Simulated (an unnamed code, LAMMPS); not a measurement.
# Glassy 62P2O5-14Al2O3-24BaO (mol %) (160 atoms): where an added charge goes, part 2 of 4

Aim: add and remove one electron in glassy 62P2O5-14Al2O3-24BaO (mol %) (160 atoms), with atoms held and relaxed, and read trapping energy and localisation.

unnamed code; Kohn-Sham DFT, PBE, PAW (set soft_1), plane waves.

The cell: 36 P, 8 Al, 7 Ba and 109 O. The quench rate of 1000 K/ps far exceeds what a furnace or splat quench reaches. The network of bonds at the start is that of the classical potential that made the cell. The Brillouin zone is sampled at Γ only, in a cell whose shortest periodic width is 13 Å. Spin–orbit coupling is left out.

So far. Step 2 (Single point at the start): The r.m.s. force at the start is 1.5 eV/Å. Step 3 (Relaxation): The relaxation converged after 46 steps, 22.3 eV below its start, with a largest force component of 0.033 eV/Å.

## (4) Single point at the relaxed geometry

One more single point at the end of the walk gives the fuller output and checks the residual forces.

File input.yaml:

```yaml
crystal:
  lattice:
    - [13.0819, 0.0, 0.0]
    - [0.0, 13.0819, 0.0]
    - [0.0, 0.0, 13.0819]
  atoms:
    - { symbol: P, position: [0.85085, 0.63659, 0.02805] }
    - { symbol: P, position: [0.33379, 0.22528, 0.09702] }
    - { symbol: P, position: [0.75807, 0.75947, 0.52805] }
    - { symbol: P, position: [0.59822, 0.63122, 0.77887] }
    - { symbol: P, position: [0.66095, 0.40514, 0.15821] }
    - { symbol: P, position: [0.72409, 0.07374, 0.13116] }
    [... 148 atom lines left out ...]
    - { symbol: O, position: [0.53346, 0.73576, 0.78656] }
    - { symbol: O, position: [0.01403, 0.60122, 0.70968] }
    - { symbol: O, position: [0.04539, 0.88344, 0.52592] }
    - { symbol: O, position: [0.99099, 0.25703, 0.92707] }
    - { symbol: O, position: [0.01722, 0.21457, 0.73031] }
    - { symbol: O, position: [0.42572, 0.57443, 0.39215] }
kpoints:
  mp_grid: { grid: [1, 1, 1] }
hamiltonian:
  xc: pbe
  pseudopotentials: { kind: paw, paw: { folder: soft_1 } }
scf:
  occupations: { method: gaussian, width: 0.05 }
output:
  forces: true
  stress: true
  populations: intrinsic
  dos:
    method: { smearing: { sigma: 0.15 } }
    de: 0.1
    projected: { site_lists: { Al: [Al], Ba: [Ba], O: [O], P: [P] } }
  eigenvalues: true
  write_density: true
  write_potential: true
  volumetric_format: npy
```

Run with:

```bash
dft run input.yaml --threads 8 --pin off --max-ram 15872MiB --backend cpu --events-out ev --progress --plain --runs-dir out
```

Numbers of over 12 decimals in the logs are rounded to 6 here.

What it wrote:

```text
[...]
Crystal: 160 atoms, lattice volume = 2238.785 Å³
Basis set: ecut = 420 eV, 43723 PW (Γ), exchange–correlation on 180×180×180 points (8 copies of the dense FFT grid, shifted against one another)
Bands: 624, of which v1, the nominal top of the filled ones, is band 464 counted from 1 (463 counted from 0)
Symmetry: 1 space group operations
[...]
k-points: 1
[...]
SCF iter   1: F=—  HF=-135183.844437 eV  |F-HF|=—  |Δ(HF+E_count)|=         —  Δρ=1.09e-1  dr2=2.99e2  ethr=3.10e-3  ⟨swp⟩=10.0  Hψ=4008  notcnv=0  defer=139
[...]
SCF iter  14: F=-135094.316480 eV  HF=-135094.316480 eV  |F-HF|=3.55e-8  |Δ(HF+E_count)|=   5.84e-8  Δρ=1.24e-6  dr2=3.60e-8  ethr=1.08e-11  ⟨swp⟩=33.0  Hψ=8123  notcnv=0
SCF 1 converged in 14 iterations: F = -135094.316480 eV  dr2 = 3.60e-8
[...]
WARN: The input density's exchange-correlation potential varies sharply where the density is thin. Do not read a vacuum level from v_tot or v_xc, or from such a field of the output density. On a cell that repeats whose density bears no net charge and no dipole along the vacuum's axis use v_es (v_loc + v_h of the components); [...]
SCF converged after 14 iterations
Free energy (F): -135094.316480 eV
[...]
Internal energy: -135094.316480 eV  (E = F + TS)
E sigma→0 (E₀):  -135094.316480 eV
Fermi energy:    5.777745 eV
[...]
--- Forces (eV/Å), atoms counted from 1 ---
  atom   1  P     -0.00423526    -0.01015941    -0.00513240
  atom   2  P      0.00621344    -0.00212134    -0.00883247
  atom   3  P      0.00162856    -0.00231633    -0.00221583
  atom   4  P      0.01555047     0.01823957    -0.01895349
  atom   5  P      0.00107217     0.00636367    -0.03212805
  atom   6  P      0.00091295    -0.01024350     0.00799791
  atom   7  P      0.00314395    -0.01270781     0.00420095
  atom   8  P      0.01180730    -0.01070958     0.00739668
  atom   9  P      0.00273365     0.00056702     0.00467465
  atom  10  P      0.00066112    -0.00669760    -0.00248701
  atom  11  P     -0.01360442    -0.00483572     0.01444352
  atom  12  P      0.00316089    -0.00753734    -0.00164851
  atom  13  P     -0.00173781     0.01377191    -0.00331983
  atom  14  P     -0.00363646     0.00793079     0.00902845
[...]
atom 159  O     -0.00036056     0.00015125    -0.00868322
  atom 160  O      0.00168613    -0.00152145    -0.00862554
  max |Σ_I F_I| component: 6.43e-5 eV/Å
--- Stress (GPa, compression-positive) ---
        0.986347       0.539245      -0.230095
        0.539247       1.141906       0.369611
       -0.230096       0.369613       1.344475
  P = ⅓ Tr σ = 1.1576 GPa (11.576 kbar)
--- Band table (eV) ---
[...]
--- intrinsic populations: 160 sites ---
  site symbol       q [e]
     0      P      2.9740
     1      P      2.9606
     2      P      2.9918
[...]
159      O      6.8536
  spilling = 0.000000 (of n_electrons = 928.000000)
```

Elapsed: 49 s, on 8 threads of Arm Neoverse V2, shared host; peak memory 3.7 GiB; 6.4 min of CPU time.

The program notes that the exchange-correlation potential is rough where the density is thin.

Read from the output:

| Property | Result |
| --- | --- |
| free energy | -135094.3165 eV |
| free energy per atom | -844.3395 eV/atom |
| SCF cycles | 14 |
| pressure | 1.158 GPa |
| r.m.s. force component | 0.00744 eV/Å |
| longest force | 0.03552 eV/Å |
| Fermi energy | 5.778 eV |
| gap (highest filled to lowest empty level) | 3.934 eV |

Intrinsic-atomic-orbital charges by element:

```tsv
element	coordination	atoms	mean charge (e)	spread	least	most
Al	all	8	1.35	0.0445	1.27	1.42
Ba	all	7	1.81	0.0117	1.79	1.83
O	all	109	-0.894	0.0809	-1.10	-0.785
P	all	36	2.05	0.0478	1.95	2.15
```

States in the cell by windows of 1 eV, zero at the Fermi level; the larger projections on atomic orbitals stand beside the total:

```tsv
from (eV)	to (eV)	total	O p	P p	O s	Ba p
-14	-13	13.2	6.9	1.8	1.2	1.4
-13	-12	55.4	12.4	3.0	1.7	36.0
-12	-11	25.6	15.5	4.9	1.6	1.4
-11	-10	20.3	13.6	3.8	0.9	0.1
-10	-9	24.3	16.6	3.4	1.6	0.1
-9	-8	42.8	29.9	4.9	4.7	0.2
-8	-7	72.4	55.2	6.7	6.7	0.4
-7	-6	82.0	67.5	5.1	5.2	0.5
-6	-5	98.0	87.3	3.4	3.3	0.4
-5	-4	99.2	91.1	3.0	1.5	0.4
-4	-3	104.3	98.1	2.4	0.7	0.4
-3	-2	44.3	42.4	0.6	0.2	0.1
-2	-1	1.1	1.1	0.0	0.0	0.0
-1	1	0.0	0.0	0.0	0.0	0.0
1	2	1.4	0.1	0.1	0.3	0.0
2	3	7.6	1.0	0.9	1.3	0.0
3	4	30.2	3.9	4.9	4.1	0.0
4	5	68.3	7.7	14.2	5.6	0.0
```

Between -26 and -14 eV lie 231 more states.

The levels nearest the highest filled one (over half full), pooled over k-points and spins:

```tsv
level less the highest filled one (eV)	occupation
-0.500	2
-0.481	2
-0.367	2
-0.293	2
-0.258	2
0	2
3.93	0
4.70	0
4.73	0
4.92	0
5.01	0
5.08	0
```

Valence density in the bc plane at fractional x = 0.330, with atoms of P and Al and Ba and O within 0.2 Å of it. It is the smooth field of the valence electrons, not physical close to the nuclei.

Ten steps, logarithmic in the rise over the least value, from '0' (0.0 e/Å³) to '9' (6.1 e/Å³), each cell a mean:
```
1123566421122211344321000000002467642
4432222100000012466531100000012345544
8863100000000012456532221101245444567
9973100000000001233323454322578754468
6642000000000000001124565433578743345
2210000000000000000012444333344321112
1000000000000000000000112233321112222
1000000000000000000000001234421112332
2100000000000000112110001234431112333
4210000000000001355431011123221112455
5321111100000012467643233321122223577
5322222111000002356654567642122223566
3332222223433111345334678742111111233
3455322356666422345544444421011122212
5799632466566532344443321110012455433
5899742466666521122222111111013577544
4565421235554310111111235553112455544
4322112343321000122222358985211122334
5431124665421001234322357875211001245
6531124676421111234322234543222111246
4321124565443322222234554322222211234
1111345434677753211246776321122222222
1113677655689864211235664210011345432
1124798643456642222222221100012477642
```
Columns run along b (13.1 Å), rows up along c (13.1 Å). Atoms in or near the plane, at fractional coordinates: P at (0.23, 0.10), P at (0.54, 0.46), Al at (0.47, 0.10), Ba at (0.28, 0.38), O at (0.07, 0.36), O at (0.01, 0.86).

Electrostatic potential energy in the bc plane at fractional x = 0.330, with atoms of P and Al and Ba and O within 0.2 Å of it. With pseudopotentials it is smooth inside the atoms' cores, unlike the true potential.

Values in eV, 13 rows by 16 columns, each cell a mean:
```
  7   8   3   9  10  10   9   2   4   8  10  10  10   6  -9   1
-24   6   9  10  11  10   9   1   0   6   9   9   3  -6 -19 -20
 -3  10  10  10  10  10   9   7   6   5   1   3  -5 -10   4   3
 11  11  11  10  10  10  10   9  10  10   8   4   6  10  11  11
  9  10  11  10  10  10  10  11  11  10  10   9   9  10   8   6
  4   9  11  10   9   9  10   0  -1   7   8   9   9   9   3 -12
  3   6   9   7   3   5   8  -3 -29 -18 -16   3   8   8   7   0
 -2  -9   6  -9 -29 -18   4   0 -21 -10   4   8   8   8   8   7
-14 -21   6  -9 -29 -18   5   9   7   6   8   9  10   5  -6  -2
  1   8  10   5   3   5   8   9   8   6 -13 -15  10  11   8   0
  2  10   8 -10   2   9   6   1   4   7   0  -1   9  10   8   4
  8  10  -4 -33 -22  -8  -4   2  -5  -6  -2   7   9   6  -3   1
  8   4 -24 -14  -7 -16   0  -5  -1   5   8  10  10   5 -12   2
```
Columns run along b (13.1 Å; values clipped at the 3rd and 97th percentile), rows up along c (13.1 Å). Atoms in or near the plane, at fractional coordinates: P at (0.23, 0.10), P at (0.54, 0.46), Al at (0.47, 0.10), Ba at (0.28, 0.38), O at (0.07, 0.36), O at (0.01, 0.86).

Between filled and empty levels lie 3.93 eV (at Γ alone); a semilocal functional tends to put such gaps too low. In a disordered cell it changes from sample to sample, and tail or defect levels can set it. Mean intrinsic-atomic-orbital charges: Al +1.35, Ba +1.81, O -0.89, P +2.05 e.

## (5) An extra electron, atoms held

The electron count changes by one with the atoms held: a vertical process, on a uniform background, with spin and a narrow Fermi–Dirac smearing. Its energy against the neutral cell hangs on the program's zero of potential.

File input.yaml:

```yaml
crystal:
  lattice:
    - [13.0819, 0.0, 0.0]
    - [0.0, 13.0819, 0.0]
    - [0.0, 0.0, 13.0819]
  atoms:
    [... the 160 atom lines of step 4 ...]
total_charge: -1
kpoints:
  mp_grid: { grid: [1, 1, 1] }
hamiltonian:
  xc: pbe
  pseudopotentials: { kind: paw, paw: { folder: soft_1 } }
scf:
  occupations: { method: fermi_dirac, width: 0.01 }
  lower_state_search: "off"
output:
  forces: true
  stress: true
  populations: true
  dos:
    method: { smearing: { sigma: 0.15 } }
    de: 0.1
    projected: { site_lists: { Al: [Al], Ba: [Ba], O: [O], P: [P] } }
  eigenvalues: true
  write_density: true
  write_potential: true
  volumetric_format: npy
magnetization:
  spin_polarized: true
  initial_magnetization: 1
```

What it wrote:

```text
[...]
Crystal: 160 atoms, lattice volume = 2238.785 Å³
Basis set: ecut = 420 eV, 43723 PW (Γ), exchange–correlation on 180×180×180 points (8 copies of the dense FFT grid, shifted against one another)
Bands: 625, of which v1, the nominal top of the filled ones, is band 465 counted from 1 (464 counted from 0)
Symmetry: 1 space group operations
[...]
k-points: 1
[...]
Starting moments: Σ|m| = 1 μB on 160 of 160 sites
[...]
SCF iter   1: F=—  HF=-135176.282040 eV  |F-HF|=—  |Δ(HF+E_count)|=         —  Δρ=5.38e-2 (↑5.35e-2 ↓5.38e-2)  dr2=3.02e2  dr2_m=6.71e-2  M=1.000 μB ∫|m|=1.049 μB  β_m=1.00  ethr=3.10e-3  ⟨swp⟩=11.0  Hψ=7992  notcnv=0  defer=282
[...]
spin=Collinear: Resta preconditioning applied to the charge; magnetization (m = ρ↑ − ρ↓) channel mixes plain (no charge-response kernel on spin).
SCF iter   2: F=—  HF=-135114.986084 eV  |F-HF|=—  |Δ(HF+E_count)|=         —  Δρ=2.74e-2 (↑2.74e-2 ↓2.74e-2)  dr2=9.75e1  dr2_m=9.26e-3  M=1.000 μB ∫|m|=1.053 μB  β_m=0.30  ethr=3.10e-3  ⟨swp⟩=3.0  Hψ=2337  notcnv=0  defer=306
[...]
SCF iter   8: F=—  HF=-135086.545808 eV  |F-HF|=—  |Δ(HF+E_count)|=   3.78e-2  Δρ=5.00e-4 (↑5.00e-4 ↓4.55e-4)  dr2=1.14e-2  dr2_m=2.05e-3  M=0.577 μB ∫|m|=0.610 μB  β_m=0.30  ethr=7.80e-6  ⟨swp⟩=8.5  Hψ=2199  notcnv=0  defer=306
[...]
spin-set hold released at iteration 8 (site moments contracting): the magnetisation degrees of freedom join the quasi-Newton model from the next iteration; the mixer history was flushed
SCF iter   9: F=—  HF=-135086.552544 eV  |F-HF|=—  |Δ(HF+E_count)|=   6.74e-3  Δρ=3.82e-4 (↑3.82e-4 ↓3.28e-4)  dr2=7.23e-3  dr2_m=1.17e-3  M=0.540 μB ∫|m|=0.573 μB  β_m=0.65  ethr=1.23e-6  ⟨swp⟩=5.0  Hψ=1773  notcnv=0  defer=306
SCF iter  10: F=—  HF=-135086.566761 eV  |F-HF|=—  |Δ(HF+E_count)|=   1.42e-2  Δρ=1.10e-4 (↑1.10e-4 ↓9.20e-5)  dr2=1.62e-3  dr2_m=1.07e-4  M=0.378 μB ∫|m|=0.409 μB  β_m=0.82  ethr=7.78e-7  ⟨swp⟩=6.0  Hψ=1928  notcnv=0  defer=306
[...]
SCF iter  18: F=-135086.569293 eV  HF=-135086.569293 eV  |F-HF|=3.81e-8  |Δ(HF+E_count)|=   1.03e-7  Δρ=6.12e-7 (↑6.12e-7 ↓6.09e-7)  dr2=3.35e-8  dr2_m=3.62e-9  M=0.002 μB ∫|m|=0.002 μB  β_m=0.90  ethr=1.08e-11  ⟨swp⟩=32.0  Hψ=16494  notcnv=0
SCF iter  19: F=-135086.569293 eV  HF=-135086.569293 eV  |F-HF|=5.73e-9  |Δ(HF+E_count)|=   5.66e-8  Δρ=4.77e-7 (↑4.77e-7 ↓4.75e-7)  dr2=1.83e-8  dr2_m=4.11e-11  M=0.000 μB ∫|m|=0.000 μB  ethr=3.60e-12  ⟨swp⟩=9.0  Hψ=8905  notcnv=0
WARN: the starting moments were not kept: the SCF closed with an absolute magnetisation of 1.6e-4 μB, where they sum to 1 μB in size (160 sites). That is at most 0.1 of that sum. Measured as dr2_m measures the in/out step, that magnetisation stands 1.9e-10 eV from none, [...]
SCF 1 converged in 19 iterations: F = -135086.569293 eV  dr2 = 1.83e-8
[...]
SCF converged after 19 iterations
Magnetization: 0.0002 μB (464.5001 up, 464.4999 down)
Absolute magnetization: 0.0002 μB (∫|ρ↑−ρ↓|, with the PAW one-centre terms)
[...]
Per-site moments (μB) at R_I (Å): [(5.79683998540578e-7, 0.610583), (2.1451871213278737e-7, 0.615075), (2.49410597706609e-7, 0.612185), (2.5475669297751393e-7, 0.607311), (1.2053753603586954e-7, 0.612533), [...]
Free energy (F): -135086.569293 eV
[...]
Internal energy: -135086.555430 eV  (E = F + TS)
E sigma→0 (E₀):  -135086.562362 eV
Entropy (-TS):   -0.013863 eV (-0.087 meV/atom)
Fermi energy:    7.773164 eV
[...]
Σ components = -135086.569293   (vs F -135086.569293, Δ=0.00e0)
--- Forces (eV/Å), atoms counted from 1 ---
  atom   1  P     -0.00841439     0.07238810    -0.02600195
  atom   2  P      0.04058388    -0.01192295    -0.07575229
  atom   3  P      0.02264342    -0.05137284     0.05718011
  atom   4  P     -0.01219762     0.04875472     0.04408397
[...]
atom 160  O      0.03360946    -0.01232132     0.02059523
  max |Σ_I F_I| component: 1.20e-4 eV/Å
--- Stress (GPa, compression-positive) ---
        1.537327       0.498999      -0.222351
        0.499001       1.694544       0.347915
       -0.222351       0.347917       1.872841
  P = ⅓ Tr σ = 1.7016 GPa (17.016 kbar)
--- Band table (eV) ---
[...]
--- Löwdin populations: 160 sites ---
  site symbol       q [e]    m [muB]
     0      P      2.9458     0.0000
     1      P      2.9321     0.0000
     2      P      2.9575     0.0000
[...]
159      O      6.7277     0.0000
  spilling = 0.016520 (of n_electrons = 929.000000)
```

The job ended after 2.1 min (8 threads; peak memory 6.4 GiB).

The program notes that starting moments were not kept.

An extra electron, atoms held: the energy stands 7.75 eV above that of the reference. An odd electron should give 1 μB; this run ended with the carrier shared between both spins.

The levels nearest the highest filled one (over half full), pooled over k-points and spins:

```tsv
level less the highest filled one (eV)	occupation
-3.98	1
-3.98	1
0	0.5
0	0.5
0.773	0
0.773	0
0.802	0
0.802	0
```

## (6) An extra electron, atoms relaxed

The atoms now respond to the charge; the energy gained comes from screening by the atoms, from trapping if the charge localises, and from any strain left in the reference.

input.yaml, the sections that differ from step 5:

```yaml
output:
  forces: true
relax:
  f_tol: 0.05
  max_steps: 90
# crystal, total_charge, kpoints, hamiltonian, scf, magnetization: as in step 5
```

What it wrote:

```text
[...]
Crystal: 160 atoms, lattice volume = 2238.785 Å³
Basis set: ecut = 420 eV, 43723 PW (Γ), exchange–correlation on 180×180×180 points (8 copies of the dense FFT grid, shifted against one another)
Bands: 625, of which v1, the nominal top of the filled ones, is band 465 counted from 1 (464 counted from 0)
Symmetry: 1 space group operations
[...]
k-points: 1
[...]
Starting moments: Σ|m| = 1 μB on 160 of 160 sites
[...]
SCF iter   1: F=—  HF=-135176.282038 eV  |F-HF|=—  |Δ(HF+E_count)|=         —  Δρ=5.38e-2 (↑5.35e-2 ↓5.38e-2)  dr2=3.02e2  dr2_m=6.71e-2  M=1.000 μB ∫|m|=1.049 μB  β_m=1.00  ethr=3.10e-3  ⟨swp⟩=11.0  Hψ=7992  notcnv=0  defer=282
[...]
SCF iter   2: F=—  HF=-135114.986076 eV  |F-HF|=—  |Δ(HF+E_count)|=         —  Δρ=2.74e-2 (↑2.74e-2 ↓2.74e-2)  dr2=9.75e1  dr2_m=9.26e-3  M=1.000 μB ∫|m|=1.053 μB  β_m=0.30  ethr=3.10e-3  ⟨swp⟩=3.0  Hψ=2337  notcnv=0  defer=306
[...]
SCF iter   8: F=—  HF=-135086.545802 eV  |F-HF|=—  |Δ(HF+E_count)|=   3.78e-2  Δρ=5.00e-4 (↑5.00e-4 ↓4.55e-4)  dr2=1.14e-2  dr2_m=2.05e-3  M=0.577 μB ∫|m|=0.610 μB  β_m=0.30  ethr=7.80e-6  ⟨swp⟩=8.5  Hψ=2199  notcnv=0  defer=306
[...]
SCF iter  10: F=—  HF=-135086.567001 eV  |F-HF|=—  |Δ(HF+E_count)|=   1.42e-2  Δρ=1.11e-4 (↑1.11e-4 ↓9.33e-5)  dr2=1.64e-3  dr2_m=1.07e-4  M=0.379 μB ∫|m|=0.411 μB  β_m=0.82  ethr=7.76e-7  ⟨swp⟩=6.0  Hψ=1928  notcnv=0  defer=306
[...]
SCF iter  15: F=-135086.569286 eV  HF=-135086.569284 eV  |F-HF|=1.73e-6  |Δ(HF+E_count)|=   1.57e-5  Δρ=1.07e-5 (↑1.06e-5 ↓1.07e-5)  dr2=2.13e-6  dr2_m=1.81e-6  M=0.041 μB ∫|m|=0.045 μB  β_m=0.96  ethr=1.26e-9  ⟨swp⟩=1.0  Hψ=3813  notcnv=0
SCF iter  16: F=-135086.569292 eV  HF=-135086.569293 eV  |F-HF|=8.16e-7  |Δ(HF+E_count)|=   8.46e-6  Δρ=5.36e-6 (↑5.18e-6 ↓5.36e-6)  dr2=1.75e-6  dr2_m=8.38e-8  M=0.009 μB ∫|m|=0.010 μB  ethr=2.29e-10  ⟨swp⟩=1.0  Hψ=3833  notcnv=0
[...]
SCF 1 converged in 16 iterations: F = -135086.569292 eV  dr2 = 1.75e-6
[...]
relax step   1: F+E_penalty+E_count = -135086.56929203 eV  Δ(F+E_penalty+E_count) = +0.000e0 eV  max|allowed force component| = 1.976e-1 eV/Å  Δτ_max = 0.0000 Å  (16 SCF iters, dr2 threshold 6.25e-5 eV, accepted)
[...]
relax step   2: F+E_penalty+E_count = -135086.58338996 eV  Δ(F+E_penalty+E_count) = -1.410e-2 eV  max|allowed force component| = 1.970e-1 eV/Å  Δτ_max = 0.0448 Å  (13 SCF iters, accepted)
[...]
relax step   3: F+E_penalty+E_count = -135086.59873059 eV  Δ(F+E_penalty+E_count) = -1.534e-2 eV  max|allowed force component| = 1.077e-1 eV/Å  Δτ_max = 0.0287 Å  (8 SCF iters, accepted)
[...]
relax step   4: F+E_penalty+E_count = -135086.53362815 eV  Δ(F+E_penalty+E_count) = +6.510e-2 eV  max|allowed force component| = 2.831e-1 eV/Å  Δτ_max = 0.1112 Å  (8 SCF iters, dr2 threshold 3.47e-6 eV, rejected (line search))
[...]
relax step   5: F+E_penalty+E_count = -135086.60902782 eV  Δ(F+E_penalty+E_count) = -1.030e-2 eV  max|allowed force component| = 5.241e-2 eV/Å  Δτ_max = 0.0261 Å  (10 SCF iters, accepted)
[...]
relax step   6: F+E_penalty+E_count = -135086.61007841 eV  Δ(F+E_penalty+E_count) = -1.051e-3 eV  max|allowed force component| = 3.704e-2 eV/Å  Δτ_max = 0.0112 Å  (7 SCF iters, accepted)
SCF converged after 7 iterations
Magnetization: 0.0004 μB (464.5002 up, 464.4998 down)
Absolute magnetization: 0.0004 μB (∫|ρ↑−ρ↓|, with the PAW one-centre terms)
[...]
Per-site moments (μB) at R_I (Å): [(1.6014016142402558e-6, 0.611485), (4.609330679314767e-7, 0.615766), (5.779523173365096e-7, 0.612541), (6.109158355128714e-7, 0.607882), (2.650748256551174e-7, 0.612875), [...]
Free energy (F): -135086.610078 eV
[...]
Internal energy: -135086.596215 eV  (E = F + TS)
E sigma→0 (E₀):  -135086.603147 eV
Entropy (-TS):   -0.013863 eV (-0.087 meV/atom)
Fermi energy:    7.695077 eV
[...]
Σ components = -135086.610078   (vs F -135086.610078, Δ=0.00e0)
--- Forces (eV/Å), atoms counted from 1 ---
  atom   1  P     -0.00818161    -0.00965617    -0.00964887
  atom   2  P     -0.00267495     0.00299158     0.00158306
  atom   3  P      0.01298764    -0.00107843    -0.01078045
  atom   4  P      0.00916600     0.01107350     0.00254773
[...]
atom 160  O     -0.01405290    -0.00124299     0.00309453
  max |Σ_I F_I| component: 1.31e-4 eV/Å
--- Relaxed structure (6 steps of the walk, 5 accepted, 0 SCFs on fresh bases) ---
  F+E_penalty+E_count = -135086.61007841 eV   max|allowed force component| = 3.704e-2 eV/Å
  atoms:
    - { symbol: P, position: [0.850918, 0.636209, 0.028646] }
    - { symbol: P, position: [0.333818, 0.225467, 0.098135] }
    - { symbol: P, position: [0.757613, 0.759450, 0.528141] }
    - { symbol: P, position: [0.598335, 0.631216, 0.778084] }
[...]
- { symbol: O, position: [0.425134, 0.573563, 0.392195] }
```

It took 4.6 min on 8 threads; peak memory 6.3 GiB.

The relaxation converged after 6 steps, 0.0408 eV below its start, with a largest force component of 0.037 eV/Å.

An extra electron, atoms relaxed: the energy stands 7.71 eV above that of the reference. An odd electron should give 1 μB; this run ended with the carrier shared between both spins.

(Continued in part 3 of 4.)

[Logs are printed without paths, hosts, clocks, repeated set-up lines and the standing remarks that a program may print on its own settings, such as how far it seeks lower states.]

[Hosts, paths, dates, database ids (printed as entryN), source tags and the programs' standing remarks are cut or masked in the printed files.]
